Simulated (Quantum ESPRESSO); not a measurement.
# Band extrema and thermoelectric coefficients of GaSb, part 3 of 6

How do electrons and holes move in GaSb? Find the band edges, their curvature and the transport coefficients against doping.

Quantum ESPRESSO 7.5; DFT PBEsol, scalar-relativistic, plane waves, GBRV ultrasoft pseudopotentials.

So far, gap on the ground-state mesh (eV): step 3 (relaxing the structure) 0.0631. The relaxed cell has a = 6.095 Å (conventional setting).

## 4. Ground state

The self-consistent density of the unstrained cell, on which its band runs build.

Input file scf.in:

```
&control
   calculation = 'scf'
   prefix = 'x'
   outdir = './tmp'
   pseudo_dir = './pseudo'
   tprnfor = .true.
   tstress = .true.
/
&system
   ibrav = 0
   nat = 2
   ntyp = 2
   ecutwfc = 45.0
   ecutrho = 270.0
   occupations = 'smearing'
   smearing = 'mv'
   degauss = 0.02
/
&electrons
   conv_thr = 1.0d-12
   mixing_beta = 0.7
   electron_maxstep = 100
/
ATOMIC_SPECIES
 Sb    121.7600  Sb.upf
 Ga     69.7230  Ga.upf
CELL_PARAMETERS angstrom
     0.000000000    3.047398186    3.047398186
     3.047398186    0.000000000    3.047398186
     3.047398186    3.047398186    0.000000000
ATOMIC_POSITIONS crystal
 Sb     0.000000000   0.000000000   0.000000000
 Ga     0.250000000   0.250000000   0.250000000
K_POINTS automatic
 10 10 10 0 0 0
```

Started as:

```sh
> OMP_NUM_THREADS=1 mpirun -n 4 pw.x -nk 4 -in scf.in > scf.out
```

What it wrote:

```text
[banner, memory and clock lines left out]
Program PWSCF v.7.5

     Message from routine setup:
     using ibrav=0 with symmetry is DISCOURAGED, use correct ibrav instead

     G-vector sticks info

     bravais-lattice index     =            0
     lattice parameter (alat)  =       8.1441  a.u.
     unit-cell volume          =     381.9568 (a.u.)^3
     number of atoms/cell      =            2
     number of atomic types    =            2
     number of electrons       =        34.00
     number of Kohn-Sham states=           21
     kinetic-energy cutoff     =      45.0000  Ry
     charge density cutoff     =     270.0000  Ry
     scf convergence threshold =      1.0E-12
     mixing beta               =       0.7000
     number of iterations used =            8  plain     mixing
     Exchange-correlation= SLA  PW   PSX  PSC
                           (   1   4  10   8   0   0   0)

     celldm(1)=   8.144099  celldm(2)=   0.000000  celldm(3)=   0.000000
     celldm(4)=   0.000000  celldm(5)=   0.000000  celldm(6)=   0.000000

     crystal axes: (cart. coord. in units of alat)
               a(1) = (   0.000000   0.707107   0.707107 )
               a(2) = (   0.707107   0.000000   0.707107 )
               a(3) = (   0.707107   0.707107   0.000000 )

     reciprocal axes: (cart. coord. in units 2 pi/alat)
               b(1) = ( -0.707107  0.707107  0.707107 )
               b(2) = (  0.707107 -0.707107  0.707107 )
               b(3) = (  0.707107  0.707107 -0.707107 )

     PseudoPot. # 1 for Sb read from file:
     ./pseudo/Sb.upf
     Pseudo is Ultrasoft + core correction, Zval = 15.0
     Using radial grid of  891 points,  6 beta functions with:
                l(1) =   0
                l(2) =   0
                l(3) =   1
                l(4) =   1
                l(5) =   2
                l(6) =   2
     Q(r) pseudized with  8 coefficients,  rinner =    1.350   1.350   1.350
                                                       1.350   1.350

     PseudoPot. # 2 for Ga read from file:
     ./pseudo/Ga.upf
     Pseudo is Ultrasoft + core correction, Zval = 19.0
     Using radial grid of  871 points,  6 beta functions with:
                l(1) =   0
                l(2) =   0
                l(3) =   1
                l(4) =   1
                l(5) =   2
                l(6) =   2
     Q(r) pseudized with  8 coefficients,  rinner =    1.250   1.250   1.250
                                                       1.250   1.250

     atomic species   valence    mass     pseudopotential
     Sb               15.00   121.76000     Sb( 1.00)
     Ga               19.00    69.72300     Ga( 1.00)

     24 Sym. Ops. (no inversion) found

   Cartesian axes

     site n.     atom                  positions (alat units)
         1        Sb     tau(   1) = (   0.0000000   0.0000000   0.0000000  )
         2        Ga     tau(   2) = (   0.3535534   0.3535534   0.3535534  )

     number of k points=    47  Marzari-Vanderbilt smearing, width (Ry)=  0.0200
                       cart. coord. in units 2pi/alat
        k(    1) = (   0.0000000   0.0000000   0.0000000), wk =   0.0020000
        k(    2) = (   0.0707107   0.0707107  -0.0707107), wk =   0.0160000
        k(    3) = (   0.1414214   0.1414214  -0.1414214), wk =   0.0160000
        k(    4) = (   0.2121320   0.2121320  -0.2121320), wk =   0.0160000
        k(    5) = (   0.2828427   0.2828427  -0.2828427), wk =   0.0160000
        k(    6) = (  -0.3535534  -0.3535534   0.3535534), wk =   0.0080000
        k(    7) = (   0.1414214  -0.0000000   0.0000000), wk =   0.0120000
        k(    8) = (   0.2121320   0.0707107  -0.0707107), wk =   0.0480000
        k(    9) = (   0.2828427   0.1414214  -0.1414214), wk =   0.0480000
        k(   10) = (   0.3535534   0.2121320  -0.2121320), wk =   0.0480000
        k(   11) = (  -0.2828427  -0.4242641   0.4242641), wk =   0.0480000
        k(   12) = (  -0.2121320  -0.3535534   0.3535534), wk =   0.0480000
        k(   13) = (  -0.1414214  -0.2828427   0.2828427), wk =   0.0480000
        k(   14) = (  -0.0707107  -0.2121320   0.2121320), wk =   0.0480000
        k(   15) = (   0.0000000  -0.1414214   0.1414214), wk =   0.0240000
        k(   16) = (   0.2828427  -0.0000000   0.0000000), wk =   0.0120000
[...]
k(   40) = (   0.0000000  -0.2828427   0.4242641), wk =   0.0480000
        k(   41) = (  -0.1414214  -0.5656854   0.7071068), wk =   0.0480000
        k(   42) = (  -0.0707107  -0.4949747   0.6363961), wk =   0.0960000
        k(   43) = (   0.0000000  -0.4242641   0.5656854), wk =   0.0480000
        k(   44) = (  -0.7071068   0.1414214   0.0000000), wk =   0.0240000
        k(   45) = (  -0.1414214  -0.4242641   0.7071068), wk =   0.0480000
        k(   46) = (  -0.0707107  -0.3535534   0.6363961), wk =   0.0480000
        k(   47) = (  -0.7071068   0.2828427   0.0000000), wk =   0.0240000

     Dense  grid:    28643 G-vectors     FFT dimensions: (  45,  45,  45)

     Smooth grid:    15593 G-vectors     FFT dimensions: (  36,  36,  36)

     Check: negative core charge=   -0.000004

     Initial potential from superposition of free atoms

     starting charge      32.0000, renormalised to      34.0000
     Starting wfcs are   21 randomized atomic wfcs

     per-process dynamical memory:    43.5 Mb

     Self-consistent Calculation

     iteration #  1     ecut=    45.00 Ry     beta= 0.70
     Davidson diagonalization with overlap
     ethr =  1.00E-02,  avg # of iterations =  4.5
     Minimization algorithm failed to find Fermi energy: reverting to bisection
     Possible cause: smearing is larger than the electronic band-gap.

     total energy              =    -575.60376989 Ry
     estimated scf accuracy    <      32.18769848 Ry

     iteration #  2     ecut=    45.00 Ry     beta= 0.70
     Davidson diagonalization with overlap
     ethr =  1.00E-02,  avg # of iterations =  3.0

     total energy              =    -597.55256459 Ry
     estimated scf accuracy    <      38.80703637 Ry

     iteration #  3     ecut=    45.00 Ry     beta= 0.70
     Davidson diagonalization with overlap
     ethr =  1.00E-02,  avg # of iterations =  2.1

     total energy              =    -600.25677686 Ry
     estimated scf accuracy    <       4.64128093 Ry

     iteration #  4     ecut=    45.00 Ry     beta= 0.70
     Davidson diagonalization with overlap
     ethr =  1.00E-02,  avg # of iterations =  1.0

     total energy              =    -599.41186217 Ry
     estimated scf accuracy    <       1.89007642 Ry

     iteration #  5     ecut=    45.00 Ry     beta= 0.70
[...]
-6.7047  -6.7047  -6.7047  -6.6522  -6.6522  -3.3197   8.2664   8.2664
     8.2664   8.3295  11.0448  11.0448  11.0448

          k = 0.0707 0.0707-0.0707 (  1952 PWs)   bands (ev):

   -86.1326 -86.1324 -86.1324 -20.4749 -20.4746 -20.4746 -20.4544 -20.4544
    -6.7077  -6.7034  -6.7034  -6.6524  -6.6524  -3.2152   6.6737   8.0913
     8.0913   9.2580  11.2849  11.2849  11.4316

          k = 0.1414 0.1414-0.1414 (  1943 PWs)   bands (ev):

   -86.1324 -86.1324 -86.1324 -20.4747 -20.4738 -20.4738 -20.4542 -20.4542
    -6.7156  -6.7001  -6.7001  -6.6528  -6.6528  -2.9107   4.9919   7.7324
     7.7324   9.2025  11.7435  11.7435  12.6970

          k = 0.2121 0.2121-0.2121 (  1949 PWs)   bands (ev):

   -86.1325 -86.1324 -86.1324 -20.4746 -20.4730 -20.4730 -20.4539 -20.4539
    -6.7251  -6.6963  -6.6963  -6.6529  -6.6529  -2.4437   3.4766   7.3961
     7.3961   8.9199  12.0110  12.0110  14.2553

          k = 0.2828 0.2828-0.2828 (  1937 PWs)   bands (ev):

   -86.1323 -86.1323 -86.1323 -20.4744 -20.4723 -20.4723 -20.4536 -20.4536
    -6.7327  -6.6937  -6.6937  -6.6526  -6.6526  -1.9267   2.3113   7.1732
     7.1732   8.7149  12.0310  12.0310  14.7323

          k =-0.3536-0.3536 0.3536 (  1946 PWs)   bands (ev):

   -86.1325 -86.1323 -86.1323 -20.4744 -20.4721 -20.4721 -20.4535 -20.4535
    -6.7355  -6.6927  -6.6927  -6.6524  -6.6524  -1.6616   1.8273   7.0962
     7.0962   8.6436  12.0071  12.0071  14.6261

          k = 0.1414-0.0000 0.0000 (  1941 PWs)   bands (ev):

   -86.1324 -86.1324 -86.1324 -20.4752 -20.4743 -20.4743 -20.4546 -20.4541
    -6.7102  -6.7021  -6.7021  -6.6531  -6.6519  -3.1801   6.6170   7.7778
     7.7778   9.7938  10.7248  11.7120  11.7120

          k = 0.2121 0.0707-0.0707 (  1949 PWs)   bands (ev):

   -86.1325 -86.1325 -86.1323 -20.4753 -20.4736 -20.4735 -20.4547 -20.4538
    -6.7168  -6.6994  -6.6988  -6.6541  -6.6518  -2.9412   5.3532   7.3773
     7.4113   9.9975  10.8812  12.2959  12.5517

          k = 0.2828 0.1414-0.1414 (  1944 PWs)   bands (ev):

[...]
7.0594   9.8238  11.3828  12.6342  13.2910

          k = 0.3536 0.2121-0.2121 (  1951 PWs)   bands (ev):

[...]
6.8926   9.5943  11.6780  12.5973  14.1735

          k =-0.2828-0.4243 0.4243 (  1950 PWs)   bands (ev):

[...]
6.8977   9.4617  11.7838  12.4146  14.9820

          k =-0.2121-0.3536 0.3536 (  1947 PWs)   bands (ev):

[...]
7.0696   9.4618  11.9350  12.2482  15.0672

          k =-0.1414-0.2828 0.2828 (  1948 PWs)   bands (ev):

[...]
7.3804   9.5888  12.0688  12.1130  14.1984

          k =-0.0707-0.2121 0.2121 (  1944 PWs)   bands (ev):

[...]
7.7653   9.7804  11.7315  11.9326  13.1887

          k = 0.0000-0.1414 0.1414 (  1949 PWs)   bands (ev):

[...]
8.0792   9.7412  11.3320  11.3680  12.4146

          k = 0.2828-0.0000 0.0000 (  1980 PWs)   bands (ev):

[...]
6.9488   9.7279  11.0750  13.0635  13.0635

          k = 0.3536 0.0707-0.0707 (  1956 PWs)   bands (ev):

[...]
k = 0.4243 0.1414-0.1414 (  1960 PWs)   bands (ev):

[...]
k =-0.2121-0.4950 0.4950 (  1946 PWs)   bands (ev):

[...]
k =-0.1414-0.4243 0.4243 (  1966 PWs)   bands (ev):

[...]
k =-0.0707-0.3536 0.3536 (  1943 PWs)   bands (ev):

[...]
k = 0.0000-0.2828 0.2828 (  1947 PWs)   bands (ev):

[...]
k = 0.4243 0.0000-0.0000 (  1960 PWs)   bands (ev):

[...]
k = 0.4950 0.0707-0.0707 (  1945 PWs)   bands (ev):

[...]
k =-0.1414-0.5657 0.5657 (  1952 PWs)   bands (ev):

[...]
k =-0.0707-0.4950 0.4950 (  1936 PWs)   bands (ev):

[...]
k =-0.0000-0.4243 0.4243 (  1949 PWs)   bands (ev):

[...]
k = 0.5657-0.0000 0.0000 (  1968 PWs)   bands (ev):

[...]
k =-0.0707-0.6364 0.6364 (  1953 PWs)   bands (ev):

[...]
k = 0.0000-0.5657 0.5657 (  1930 PWs)   bands (ev):

[...]
k =-0.7071 0.0000 0.0000 (  1964 PWs)   bands (ev):

[...]
k = 0.2828 0.1414 0.0000 (  1951 PWs)   bands (ev):

[...]
k = 0.3536 0.2121-0.0707 (  1945 PWs)   bands (ev):

[...]
k =-0.2828-0.4243 0.5657 (  1943 PWs)   bands (ev):

[...]
k =-0.2121-0.3536 0.4950 (  1950 PWs)   bands (ev):

[...]
k = 0.4243 0.1414-0.0000 (  1950 PWs)   bands (ev):

[...]
k =-0.2121-0.4950 0.6364 (  1944 PWs)   bands (ev):

[...]
k =-0.1414-0.4243 0.5657 (  1940 PWs)   bands (ev):

[...]
k =-0.0707-0.3536 0.4950 (  1946 PWs)   bands (ev):

[...]
k = 0.0000-0.2828 0.4243 (  1954 PWs)   bands (ev):

[...]
6.6418  10.7751  11.8732  12.6161  14.2014

          k =-0.1414-0.5657 0.7071 (  1949 PWs)   bands (ev):

[...]
5.7059   9.8094  10.3953  14.4041  16.0279

          k =-0.0707-0.4950 0.6364 (  1938 PWs)   bands (ev):

[...]
5.6286  10.1291  11.3916  14.0347  15.3877

          k = 0.0000-0.4243 0.5657 (  1937 PWs)   bands (ev):

[...]
5.8587  10.3608  12.9568  13.7019  13.9062

          k =-0.7071 0.1414 0.0000 (  1948 PWs)   bands (ev):

   -86.1325 -86.1325 -86.1322 -20.4774 -20.4695 -20.4686 -20.4558 -20.4515
    -6.7520  -6.6796  -6.6783  -6.6636  -6.6502  -0.8076   1.4469   5.3287
     5.4195   9.8135  10.0691  15.7910  15.8506

          k =-0.1414-0.4243 0.7071 (  1944 PWs)   bands (ev):

   -86.1324 -86.1324 -86.1323 -20.4750 -20.4719 -20.4693 -20.4549 -20.4524
    -6.7454  -6.6859  -6.6820  -6.6587  -6.6523  -1.1087   1.8838   4.8091
     5.6716  11.3196  11.7879  12.4608  15.1253

          k =-0.0707-0.3536 0.6364 (  1938 PWs)   bands (ev):

   -86.1323 -86.1323 -86.1323 -20.4743 -20.4725 -20.4689 -20.4548 -20.4525
    -6.7464  -6.6857  -6.6811  -6.6581  -6.6531  -0.9015   1.6533   4.6850
     5.4703  11.5083  12.1411  13.1586  13.6337

          k =-0.7071 0.2828 0.0000 (  1934 PWs)   bands (ev):

   -86.1324 -86.1322 -86.1322 -20.4751 -20.4717 -20.4686 -20.4551 -20.4522
    -6.7483  -6.6841  -6.6798  -6.6595  -6.6525  -0.7815   1.5268   4.9104
     5.1158  11.3706  11.6278  13.6686  13.6698

     the Fermi energy is     8.3129 ev

!    total energy              =    -599.61183560 Ry
     estimated scf accuracy    <          3.5E-15 Ry
     smearing contrib. (-TS)   =       0.00021626 Ry
     internal energy E=F+TS    =    -599.61205187 Ry

     The total energy is F=E-TS. E is the sum of the following terms:
     one-electron contribution =    -496.38346528 Ry
     hartree contribution      =     261.31136839 Ry
     xc contribution           =     -91.57847986 Ry
     ewald contribution        =    -272.96147513 Ry

     convergence has been achieved in  16 iterations

     Forces acting on atoms (cartesian axes, Ry/au):

     atom    1 type  1   force =     0.00000000    0.00000000    0.00000000
     atom    2 type  2   force =    -0.00000000   -0.00000000   -0.00000000

     Total force =     0.000000     Total SCF correction =     0.000000

     Computing stress (Cartesian axis) and pressure

          total   stress  (Ry/bohr**3)                   (kbar)     P=       -0.03
  -0.00000017   0.00000000   0.00000000           -0.03        0.00        0.00
   0.00000000  -0.00000017  -0.00000000            0.00       -0.03       -0.00
  -0.00000000  -0.00000000  -0.00000017           -0.00       -0.00       -0.03

     XML data file, charge density, pseudopotentials, collected wavefunctions
```

The job ended after 28 s (4 MPI ranks of Arm Neoverse N1, shared host; peak memory 0.09 GiB; 1.9 min of CPU time).

Numbers from this step:

```
pressure : -0.003000 GPa
```

The run ends at a pressure of 0.00 GPa.

(Part 3 of 6 ends here.)

[Launcher and loader lines and one remark on files are left out of these logs.]

[Logs are printed without paths, hosts, clocks, repeated set-up lines and the standing remarks that a program may print on its own settings, such as how far it seeks lower states.]

[Hosts, paths, dates, database ids (printed as entryN), source tags and the programs' standing remarks are cut or masked in the printed files.]
